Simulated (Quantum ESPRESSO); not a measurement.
CdGe (Pm-3m): zone-centre phonons. It takes space group Pm-3m (No. 221, cubic). The conventional cell has a = 3.395 Å, b = 3.395 Å, c = 3.395 Å, α = 90.00°, β = 90.00°, γ = 90.00°. Nearest to Cd lie 8 Ge at 2.94 Å. Nearest to Ge lie 8 Cd at 2.94 Å. Farther neighbours are not listed. The calculation used DFT LDA, scalar-relativistic, plane waves, GBRV ultrasoft pseudopotentials in Quantum ESPRESSO 7.5, with cutoff 45 Ry, 12×12×12 k-mesh, Marzari-Vanderbilt occupations, smearing width 0.02 Ry, response threshold 1.00e-18, q point (0, 0, 0) in one of its runs. The space group after relaxation is Pm-3m and the volume per atom is 19.6 Å³. The highest optical zone-centre mode (no LO-TO term) is 105.6 cm⁻¹. The imaginary optical modes at the zone centre (no q mesh in this session) are none. At the LDA level the optical modes of CdGe (Pm-3m) at the zone centre lie at 106 cm⁻¹. The base run is for a cell under 0.47 GPa; after a relaxation such a stress comes from settings that changed since (cutoff, k mesh or smearing). The structure was built from a prototype and need not be the compound's stable phase. These are harmonic frequencies at zero temperature: anharmonic shifts and linewidths and thermal expansion are left out. In a metal the frequencies hang on the k mesh and the smearing, most of all near Kohn anomalies.

Wall times in the study that this comes from, which may hold more runs than are used here (LDA, CdGe, 2 atoms), on shared hosts:

| program | run | k-mesh | cutoff | hardware | runs | wall time |
| --- | --- | --- | --- | --- | --- | --- |
| Quantum ESPRESSO's pw.x | SCF | 6×6×6 | 45 Ry | 4 MPI ranks of Arm Neoverse V1 | 1 | 2.9 s |
| Quantum ESPRESSO's pw.x | cell relaxation | 10×10×10 | 54 Ry | 4 MPI ranks of Arm Neoverse V1 | 1 | 33 s |
| Quantum ESPRESSO's pw.x | SCF | 12×12×12 | 45 Ry | 4 MPI ranks of Arm Neoverse V1 | 1 | 10 s |
| Quantum ESPRESSO's ph.x | phonons by linear response | 12×12×12 | 45 Ry | 4 MPI ranks of Arm Neoverse V1 | 1 | 2.3 min |
| Quantum ESPRESSO's dynmat.x | zone-centre modes, IR and Raman | 12×12×12 | 45 Ry | 1 thread of Arm Neoverse V1 | 2 | 0.45 s each |
| Quantum ESPRESSO's dynmat.x | zone-centre modes, IR and Raman (altered settings) | 12×12×12 | 45 Ry | 1 thread of Arm Neoverse V1 | 1 | 0.45 s |

Each time is that of one step. Some steps read the files of earlier runs, which need not all be listed here.

[Hosts, paths, dates, database ids (printed as entryN), source tags and the programs' standing remarks are cut or masked in the printed files.]
